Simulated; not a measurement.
**Surface bands of Ba(111), 15 layers**

Aim: the slab bands of Ba(111), 15 layers, with their weight on the outer layers.

Calculated with an electronic-structure code; plane-wave DFT, PBEsol, built-in PAW, in the first sound run; inputs show where later runs differ.

## (1) Set-up

The cell holds 15 atoms: 15 Ba. Its edges and angles: a = 7.099 Å, b = 7.099 Å, c = 38.288 Å, α = 90.0°, β = 90.0°, γ = 60.0°. Vacuum lies along c.

## (2) Relaxing the slab

The structure is relaxed first, because levels and dipoles at a surface follow the positions of the outer atoms.

File input.yaml:

```yaml
crystal:
  lattice:
    - [7.0993520831, 0.0, 0.0]
    - [3.5496760416, 6.1482192544, 0.0]
    - [0.0, 0.0, 38.2880884593]
  atoms:
    - { symbol: Ba, position: [0.3333333333, 0.3333333333, 0.2350600503] }
    - { symbol: Ba, position: [0.6666666667, 0.6666666667, 0.2729086146] }
    - { symbol: Ba, position: [0.0, 0.0, 0.3107571788] }
    - { symbol: Ba, position: [0.3333333333, 0.3333333333, 0.348605743] }
    - { symbol: Ba, position: [0.6666666667, 0.6666666667, 0.3864543073] }
    - { symbol: Ba, position: [0.0, 0.0, 0.4243028715] }
    - { symbol: Ba, position: [0.3333333333, 0.3333333333, 0.4621514358] }
    - { symbol: Ba, position: [0.6666666667, 0.6666666667, 0.5] }
    - { symbol: Ba, position: [0.0, 0.0, 0.5378485642] }
    - { symbol: Ba, position: [0.3333333333, 0.3333333333, 0.5756971285] }
    - { symbol: Ba, position: [0.6666666667, 0.6666666667, 0.6135456927] }
    - { symbol: Ba, position: [0.0, 0.0, 0.651394257] }
    - { symbol: Ba, position: [0.3333333333, 0.3333333333, 0.6892428212] }
    - { symbol: Ba, position: [0.6666666667, 0.6666666667, 0.7270913854] }
    - { symbol: Ba, position: [0.0, 0.0, 0.7649399497] }
kpoints:
  mp_grid: { grid: [6, 6, 1] }
hamiltonian:
  xc: pbesol
scf:
  occupations: { method: fermi_dirac, width: 0.1 }
  convergence: { dr2_threshold: 1.0e-08 }
efield:
  axis: 3
  dipole_correction: true
  ramp_position: 0.97
  ramp_width: 0.06
relax:
  f_tol: 0.01
  max_steps: 60
  constraints: [{ sites: [3, 4, 5, 6, 7, 8, 9, 10, 11] }]
output:
  write_potential: true
  write_density: true
  volumetric_format: npy
```

Launch:

```bash
$ dft run input.yaml --threads 4 --pin off --max-ram 12288MiB --backend cpu --events-out ev --progress --plain --runs-dir out
```

Numbers of over 12 decimals in the logs are rounded to 6 here.

Log:

```text
Engine: dft, aarch64-unknown-linux-gnu
Pseudopotentials: kind: paw
Pseudopotential: Ba, paw, valence charge 10, recommended cutoff 420 eV (normal), Ba.paw
Functional definition: PBEsol
  exchange = pbesol_x
  correlation = pbesol_c
Crystal: 15 atoms, lattice volume = 1671.213 Å³
Basis set: ecut = 420 eV, 32581 PW (Γ), exchange–correlation on 96×96×512 points (8 copies of the dense FFT grid, shifted against one another)
Bands: 90, of which v1, the nominal top of the filled ones, is band 75 counted from 1 (74 counted from 0)
Symmetry: 6 space group operations
k-points: 7 of 36 (time reversal used)
Non-local potential: Ba, projectors of the file, l = 0: 3, l = 1: 2, l = 2: 2, l = 3: 2
PAW form: soft (Blöchl's): semilocal exchange-correlation on the pseudo side does not see the compensation charge
PAW frozen core: Ba, regenerated for the run's functional, and the local potential with it (the file was generated under x = pbe(κ = 0.804, μ = 0.219515), c = pbe(β = 0.066725))
PAW one-centre angular grid: Ba, 194 points (default); XC on 64 Gauss nodes
Initial density: superposition of atomic densities (neutral atoms: chi_scale 0, normalization atom), corrected by the library's trained network
Initial wavefunctions: pseudopotential atomic-orbital guess
Functional: x = pbesol(κ = 0.804, μ = 0.123457), c = pbesol(β = 0.046)
SCF iter   1: F=—  HF=-87936.850869 eV  |F-HF|=—  |Δ(HF+E_count)|=         —  Δρ=1.44e-3  dr2=7.69e-1  ethr=1.77e-3  p=0.000 e·Å  D=4.47e-14 V/Å  ΔV_dip=-0.00 eV  dr2_dipole=1.11e-8  V_vac-E_F(+/−)=2.31/2.31 eV  ⟨swp⟩=16.3  Hψ=10953  notcnv=0
efield: sawtooth ramp at fractional position 0.9700 (set: `efield.ramp_position`, or a place that a band, a saddle search or an elastic batch's reference lends), width 0.0600; the density the first Hamiltonian is built on has a dipole p = 0.000 e·Å; the dipole correction subtracts the counter field D = 4.47e-14 V/Å, which shifts the + side's vacuum level by -0.00 eV against the − side's; the planar-averaged density in the ramp window peaks in size at 4.5e-6 e/Å³
automatic band count: the SCF goes on with 105 bands, as 90 were too few: the levels above may hold too much charge
preconditioner: auto → LDOS  [metal: Δε(μ)=0.051 eV  Ē_g=1.543 eV  σ=0.100 eV  W_gap=0.13  n_scr=166 (ndim 8)  ℏωp=5.0 eV  f_vac=0.373  D(μ)=23.82/eV (n_scr^D=108)  β→1.0]
SCF iter   2: F=—  HF=-87936.834388 eV  |F-HF|=—  |Δ(HF+E_count)|=   1.65e-2  Δρ=3.93e-4  dr2=1.80e-2  ethr=5.13e-4  p=-0.000 e·Å  D=-2.06e-7 V/Å  ΔV_dip=0.00 eV  dr2_dipole=3.37e-9  V_vac-E_F(+/−)=2.41/2.41 eV  ⟨swp⟩=1.0  Hψ=847  notcnv=0
SCF iter   3: F=—  HF=-87936.836021 eV  |F-HF|=—  |Δ(HF+E_count)|=   1.63e-3  Δρ=1.42e-4  dr2=1.34e-3  ethr=1.20e-5  p=0.000 e·Å  D=2.82e-6 V/Å  ΔV_dip=-0.00 eV  dr2_dipole=3.08e-8  V_vac-E_F(+/−)=2.41/2.41 eV  ⟨swp⟩=2.6  Hψ=1253  notcnv=0
SCF iter   4: F=—  HF=-87936.836164 eV  |F-HF|=—  |Δ(HF+E_count)|=   1.44e-4  Δρ=6.57e-5  dr2=2.54e-4  ethr=8.91e-7  p=0.000 e·Å  D=7.31e-7 V/Å  ΔV_dip=-0.00 eV  dr2_dipole=2.59e-10  V_vac-E_F(+/−)=2.42/2.42 eV  ⟨swp⟩=2.3  Hψ=1259  notcnv=0
SCF iter   5: F=—  HF=-87936.836165 eV  |F-HF|=—  |Δ(HF+E_count)|=   1.96e-7  Δρ=1.31e-5  dr2=3.22e-5  ethr=1.69e-7  p=0.000 e·Å  D=5.00e-7 V/Å  ΔV_dip=-0.00 eV  dr2_dipole=1.82e-10  V_vac-E_F(+/−)=2.42/2.42 eV  ⟨swp⟩=2.0  Hψ=1221  notcnv=0
SCF iter   6: F=—  HF=-87936.836169 eV  |F-HF|=—  |Δ(HF+E_count)|=   4.53e-6  Δρ=5.52e-6  dr2=1.78e-6  ethr=2.15e-8  p=0.000 e·Å  D=6.13e-9 V/Å  ΔV_dip=-0.00 eV  dr2_dipole=4.01e-14  V_vac-E_F(+/−)=2.42/2.42 eV  ⟨swp⟩=2.0  Hψ=981  notcnv=0
SCF iter   7: F=—  HF=-87936.836711 eV  |F-HF|=—  |Δ(HF+E_count)|=   5.42e-4  Δρ=1.92e-6  dr2=2.28e-7  ethr=1.18e-9  p=-0.000 e·Å  D=-4.75e-8 V/Å  ΔV_dip=0.00 eV  dr2_dipole=7.66e-13  V_vac-E_F(+/−)=2.43/2.43 eV  ⟨swp⟩=3.0  Hψ=1400  notcnv=0
SCF iter   8: F=—  HF=-87936.836711 eV  |F-HF|=—  |Δ(HF+E_count)|=   3.22e-8  Δρ=9.01e-7  dr2=3.96e-8  ethr=1.52e-10  p=-0.000 e·Å  D=-2.20e-9 V/Å  ΔV_dip=0.00 eV  dr2_dipole=1.38e-13  V_vac-E_F(+/−)=2.43/2.43 eV  ⟨swp⟩=2.0  Hψ=1266  notcnv=0
SCF iter   9: F=-87936.836711 eV  HF=-87936.836711 eV  |F-HF|=1.63e-9  |Δ(HF+E_count)|=   3.19e-9  Δρ=2.34e-7  dr2=3.32e-9  ethr=6.67e-12  p=-0.000 e·Å  D=-4.31e-10 V/Å  ΔV_dip=0.00 eV  dr2_dipole=5.85e-15  V_vac-E_F(+/−)=2.43/2.43 eV  ⟨swp⟩=10.7  Hψ=5192  notcnv=0
SCF 1 converged in 9 iterations: F = -87936.836711 eV  dr2 = 3.32e-9
  greatest PAW one-centre occupation: 0.960 electrons in one spin orbital (limit 2), on the Ba atom at site 0 (counted from 0), in its partial waves of l = 0
relax step   1: F+E_penalty+E_count = -87936.83671146 eV  Δ(F+E_penalty+E_count) = +0.000e0 eV  max|allowed force component| = 2.750e-1 eV/Å  Δτ_max = 0.0000 Å  (9 SCF iters, accepted)
Bands: 105, of which v1, the nominal top of the filled ones, is band 75 counted from 1 (74 counted from 0)
Initial density: handed on by an earlier stage of this run
Initial wavefunctions: those handed on with the density
iter 1 solved again at ethr=8.02e-5 eV; its pass at ethr=3.10e-3 eV (dr2=1.20e-1 eV) is discarded
SCF iter   1: F=—  HF=-87936.918766 eV  |F-HF|=—  |Δ(HF+E_count)|=         —  Δρ=7.78e-4  dr2=1.30e-1  ethr=8.02e-5  p=-0.000 e·Å  D=-4.31e-10 V/Å  ΔV_dip=0.00 eV  dr2_dipole=2.97e-12  V_vac-E_F(+/−)=2.44/2.44 eV  ⟨swp⟩=1.4  Hψ=2776  notcnv=0
efield: sawtooth ramp at fractional position 0.9700 (set: `efield.ramp_position`, or a place that a band, a saddle search or an elastic batch's reference lends), width 0.0600; the density the first Hamiltonian is built on has a dipole p = -0.000 e·Å; the dipole correction subtracts the counter field D = -4.31e-10 V/Å, which shifts the + side's vacuum level by +0.00 eV against the − side's; the planar-averaged density in the ramp window peaks in size at 1.3e-6 e/Å³
preconditioner: auto → LDOS  [metal: Δε(μ)=0.026 eV  Ē_g=1.560 eV  σ=0.100 eV  W_gap=0.06  n_scr=166 (ndim 8)  ℏωp=5.0 eV  f_vac=0.377  D(μ)=22.12/eV (n_scr^D=108)  β→1.0]
SCF iter   2: F=—  HF=-87936.908459 eV  |F-HF|=—  |Δ(HF+E_count)|=   1.03e-2  Δρ=2.15e-4  dr2=6.38e-3  ethr=8.02e-5  p=-0.000 e·Å  D=-5.63e-7 V/Å  ΔV_dip=0.00 eV  dr2_dipole=3.15e-10  V_vac-E_F(+/−)=2.39/2.39 eV  ⟨swp⟩=2.0  Hψ=796  notcnv=0
SCF iter   3: F=—  HF=-87936.909075 eV  |F-HF|=—  |Δ(HF+E_count)|=   6.15e-4  Δρ=7.86e-5  dr2=4.84e-4  ethr=4.25e-6  p=0.000 e·Å  D=7.38e-7 V/Å  ΔV_dip=-0.00 eV  dr2_dipole=2.98e-11  V_vac-E_F(+/−)=2.41/2.41 eV  ⟨swp⟩=2.0  Hψ=1182  notcnv=0
[...]
relax step   2: F+E_penalty+E_count = -87936.90965912 eV  Δ(F+E_penalty+E_count) = -7.295e-2 eV  max|allowed force component| = 1.857e-1 eV/Å  Δτ_max = 0.1152 Å  (8 SCF iters, accepted)
SCF iter   1: F=—  HF=-87936.989294 eV  |F-HF|=—  |Δ(HF+E_count)|=         —  Δρ=1.30e-3  dr2=3.20e-1  ethr=2.58e-3  p=0.000 e·Å  D=3.57e-9 V/Å  ΔV_dip=-0.00 eV  dr2_dipole=1.85e-8  V_vac-E_F(+/−)=2.45/2.45 eV  ⟨swp⟩=5.1  Hψ=2133  notcnv=0
efield: sawtooth ramp at fractional position 0.9700 (set: `efield.ramp_position`, or a place that a band, a saddle search or an elastic batch's reference lends), width 0.0600; the density the first Hamiltonian is built on has a dipole p = 0.000 e·Å; the dipole correction subtracts the counter field D = 3.57e-9 V/Å, which shifts the + side's vacuum level by -0.00 eV against the − side's; the planar-averaged density in the ramp window peaks in size at 1.1e-6 e/Å³
preconditioner: auto → LDOS  [metal: Δε(μ)=0.025 eV  Ē_g=1.566 eV  σ=0.100 eV  W_gap=0.06  n_scr=166 (ndim 8)  ℏωp=5.0 eV  f_vac=0.385  D(μ)=21.63/eV (n_scr^D=96)  β→1.0]
SCF iter   2: F=—  HF=-87936.964065 eV  |F-HF|=—  |Δ(HF+E_count)|=   2.52e-2  Δρ=3.50e-4  dr2=7.57e-3  ethr=2.13e-4  p=-0.000 e·Å  D=-4.61e-6 V/Å  ΔV_dip=0.00 eV  dr2_dipole=8.43e-9  V_vac-E_F(+/−)=2.39/2.39 eV  ⟨swp⟩=2.6  Hψ=878  notcnv=0
SCF iter   3: F=—  HF=-87936.966431 eV  |F-HF|=—  |Δ(HF+E_count)|=   2.37e-3  Δρ=1.32e-4  dr2=1.15e-3  ethr=5.04e-6  p=-0.000 e·Å  D=-1.27e-6 V/Å  ΔV_dip=0.00 eV  dr2_dipole=8.00e-11  V_vac-E_F(+/−)=2.42/2.42 eV  ⟨swp⟩=2.0  Hψ=1237  notcnv=0
SCF iter   4: F=—  HF=-87936.966476 eV  |F-HF|=—  |Δ(HF+E_count)|=   4.52e-5  Δρ=5.25e-5  dr2=1.61e-4  ethr=7.66e-7  p=-0.000 e·Å  D=-5.62e-7 V/Å  ΔV_dip=0.00 eV  dr2_dipole=3.87e-11  V_vac-E_F(+/−)=2.43/2.43 eV  ⟨swp⟩=2.1  Hψ=1264  notcnv=0
SCF iter   5: F=—  HF=-87936.966465 eV  |F-HF|=—  |Δ(HF+E_count)|=   1.06e-5  Δρ=2.41e-5  dr2=2.61e-5  ethr=1.08e-7  p=-0.000 e·Å  D=-1.84e-7 V/Å  ΔV_dip=0.00 eV  dr2_dipole=2.31e-11  V_vac-E_F(+/−)=2.43/2.43 eV  ⟨swp⟩=2.0  Hψ=1223  notcnv=0
SCF iter   6: F=—  HF=-87936.966464 eV  |F-HF|=—  |Δ(HF+E_count)|=   1.37e-6  Δρ=7.53e-6  dr2=4.28e-6  ethr=1.74e-8  p=-0.000 e·Å  D=-6.08e-8 V/Å  ΔV_dip=0.00 eV  dr2_dipole=9.85e-13  V_vac-E_F(+/−)=2.43/2.43 eV  ⟨swp⟩=2.3  Hψ=1267  notcnv=0
SCF iter   7: F=—  HF=-87936.967007 eV  |F-HF|=—  |Δ(HF+E_count)|=   5.43e-4  Δρ=1.91e-6  dr2=4.07e-7  ethr=2.85e-9  p=0.000 e·Å  D=7.70e-9 V/Å  ΔV_dip=-0.00 eV  dr2_dipole=2.61e-14  V_vac-E_F(+/−)=2.44/2.44 eV  ⟨swp⟩=2.9  Hψ=1379  notcnv=0
SCF iter   8: F=—  HF=-87936.967007 eV  |F-HF|=—  |Δ(HF+E_count)|=   1.22e-8  Δρ=5.87e-7  dr2=1.74e-8  ethr=2.71e-10  p=0.000 e·Å  D=1.05e-9 V/Å  ΔV_dip=-0.00 eV  dr2_dipole=7.46e-14  V_vac-E_F(+/−)=2.44/2.44 eV  ⟨swp⟩=2.3  Hψ=999  notcnv=0
SCF iter   9: F=-87936.967007 eV  HF=-87936.967007 eV  |F-HF|=2.71e-9  |Δ(HF+E_count)|=  7.71e-10  Δρ=2.38e-7  dr2=3.32e-9  ethr=6.67e-12  p=0.000 e·Å  D=6.86e-10 V/Å  ΔV_dip=-0.00 eV  dr2_dipole=1.60e-13  V_vac-E_F(+/−)=2.44/2.44 eV  ⟨swp⟩=11.7  Hψ=5416  notcnv=0
SCF 3 converged in 9 iterations: F = -87936.967007 eV  dr2 = 3.32e-9
relax step   3: F+E_penalty+E_count = -87936.96700668 eV  Δ(F+E_penalty+E_count) = -5.735e-2 eV  max|allowed force component| = 7.043e-3 eV/Å  Δτ_max = 0.1941 Å  (9 SCF iters, accepted)
NSCF: frozen V_eff on 7 k-points
the band table was solved once a step of the walk had ended and its energy, with any forces and stress, was formed, with the checks that follow a solve (3425 applications of the Hamiltonian). They found nothing against the state; the energy, forces and stress were not computed again (output.eigenvalues in the input reference)
WARN: The output density's exchange-correlation potential varies sharply where the density is thin. Do not read a vacuum level from v_tot or v_xc, or from such a field of the output density. On a cell that repeats whose density bears no net charge and no dipole along the vacuum's axis use v_es (v_loc + v_h of the components); under efield.dipole_correction with no amplitude use v_es + v_field, which holds any externa [...]
SCF converged after 9 iterations
Free energy (F): -87936.967007 eV
Harris-Foulkes:  -87936.967007 eV  (|F-HF|=2.71e-9)
Internal energy: -87936.207481 eV  (E = F + TS)
E sigma→0 (E₀):  -87936.587244 eV
Entropy (-TS):   -0.759526 eV (-50.635 meV/atom)
Fermi energy:    2.239761 eV
Dipole field:    D = -0.000000 V/Å  (p = -0.000002 e·Å, saw-weighted, corrected)
Work function:   Φ+ = 2.4358 eV   Φ− = 2.4358 eV
Levels:          The Fermi level and band energies are counted from a zero that moves with the ramp; work functions are not
--- Per-component energies (eV) ---
  E_band       = -1823.192195
  E_kinetic    = 2492.830065
  E_local      = -63290.417458  (includes V_loc(G=0)·N_el)
  E_nonlocal   = 876.549098
  E_hartree    = 30322.857841
  E_xc         = -2472.004380
  E_vxc        = -1993.449223  (∫ρ·V_xc dr)
  E_paw        = -77107.052459  (= ΣΔE_a)
  E_vpaw       = -554.426996  (= ΣTr[D̂ρ^β])
  E_aug_tail   = -0.000029  (compensation charges beyond the density's cutoff)
  E_efield     = 0.000000  (sawtooth field / dipole correction)
  E_vefield    = 0.000000  (∫n·V_field dr)
  E_ewald      = 21238.758345
  E_core_change = 2.271497  (= ΣΔE_core)
  E_smearing   = -0.759526  (= −TS)
  E_closure    = -0.000000  (closes the sum)
  Σ components = -87936.967007   (vs F -87936.967007, Δ=0.00e0)
--- Forces (eV/Å), atoms counted from 1 ---
  atom   1  Ba    -0.00000000     0.00000000     0.00688539
  atom   2  Ba    -0.00000000     0.00000000     0.00605747
  atom   3  Ba     0.00000000    -0.00000000    -0.00704337
  atom   4  Ba    -0.00000000     0.00000000     0.02791014
  atom   5  Ba    -0.00000000     0.00000000     0.16764352
  atom   6  Ba     0.00000000     0.00000000    -0.00506976
  atom   7  Ba     0.00000000    -0.00000000     0.00280561
  atom   8  Ba    -0.00000000     0.00000000    -0.00000003
  atom   9  Ba    -0.00000000     0.00000000    -0.00280569
  atom  10  Ba     0.00000000    -0.00000000     0.00506979
  atom  11  Ba     0.00000000    -0.00000000    -0.16764336
  atom  12  Ba    -0.00000000     0.00000000    -0.02791007
  atom  13  Ba    -0.00000000     0.00000000     0.00704344
  atom  14  Ba     0.00000000    -0.00000000    -0.00605760
  atom  15  Ba     0.00000000    -0.00000000    -0.00688536
  max |Σ_I F_I| component: 1.17e-7 eV/Å
--- Band table (eV; the first three rows and the last of 7) ---
  k-point 0: bands = [... 71 lower, 2.1556, 2.3393, 2.3574, 2.4359, 2.4359, 2.4374, 2.5825, 2.6174, ... 26 higher]
  k-point 1: bands = [... 71 lower, 2.0450, 2.0930, 2.1310, 2.2438, 2.2584, 2.3456, 2.4967, 2.5054, ... 26 higher]
  k-point 2: bands = [... 71 lower, 1.9408, 2.0574, 2.0929, 2.1152, 2.2593, 2.3593, 2.4039, 2.4907, ... 26 higher]
  k-point 6: bands = [... 71 lower, 1.7671, 1.7947, 1.8211, 1.8211, 2.4125, 2.4125, 2.7018, 2.7080, ... 26 higher]
--- Relaxed structure (3 steps of the walk, 3 accepted, 0 SCFs on fresh bases) ---
  F+E_penalty+E_count = -87936.96700668 eV   max|allowed force component| = 7.043e-3 eV/Å
  atoms:
    - { symbol: Ba, position: [0.333333, 0.333333, 0.240013] }
    - { symbol: Ba, position: [0.666667, 0.666667, 0.280986] }
    - { symbol: Ba, position: [0, 0, 0.308920] }
    - { symbol: Ba, position: [0.333333, 0.333333, 0.348605743] }
    - { symbol: Ba, position: [0.666667, 0.666667, 0.386454] }
    - { symbol: Ba, position: [0.0, 0.0, 0.4243028715] }
    - { symbol: Ba, position: [0.333333, 0.333333, 0.462151] }
    - { symbol: Ba, position: [0.666667, 0.666667, 0.5] }
    - { symbol: Ba, position: [0.0, 0.0, 0.5378485642] }
    - { symbol: Ba, position: [0.333333, 0.333333, 0.575697] }
    - { symbol: Ba, position: [0.666667, 0.666667, 0.6135456927] }
    - { symbol: Ba, position: [0.0, 0.0, 0.651394257] }
    - { symbol: Ba, position: [0.333333, 0.333333, 0.691080] }
    - { symbol: Ba, position: [0.666667, 0.666667, 0.719014] }
    - { symbol: Ba, position: [0, 0, 0.759987] }
```

The job ended after 2.7 min (4 threads of Arm Neoverse V1, shared host; peak memory 3.5 GiB).

The steps of the relaxation:

| step | energy less that of the first step (eV) | largest force component (eV/Å) |
| --- | --- | --- |
| 1 | 0.0000 | 0.2750 |
| 2 | -0.0729 | 0.1857 |
| 3 | -0.1303 | 0.0070 |

Forces are held to the 6 operations that the run works with; a distortion that breaks them can't arise in this run.

The atoms that moved most (Å):

| atom | dx | dy | dz | length |
| --- | --- | --- | --- | --- |
| Ba2 | 0.000 | 0.000 | 0.309 | 0.309 |
| Ba14 | 0.000 | 0.000 | -0.309 | 0.309 |
| Ba15 | 0.000 | 0.000 | -0.190 | 0.190 |
| Ba1 | 0.000 | 0.000 | 0.190 | 0.190 |
| Ba13 | 0.000 | 0.000 | 0.070 | 0.070 |
| Ba3 | 0.000 | 0.000 | -0.070 | 0.070 |

Numbers from this step:

* energy at zero smearing: -87936.5872 eV
* work function, upper face: 2.436 eV

The relaxation took 3 steps and lowered the energy by 0.13 eV; the largest force on the free atoms ends at 0.0070 eV/Å.

The work function of the upper face is 2.44 eV.

(Continued in part 2 of 3.)

[Logs are printed without paths, hosts, clocks, repeated set-up lines and the standing remarks that a program may print on its own settings, such as how far it seeks lower states.]

[Hosts, paths, dates, database ids (printed as entryN), source tags and the programs' standing remarks are cut or masked in the printed files.]

[Maps of the electrostatic potential energy from the program leave out the sawtooth potential of an applied field or a dipole correction, so their vacuum need not be flat; planar profiles and work functions include it.]
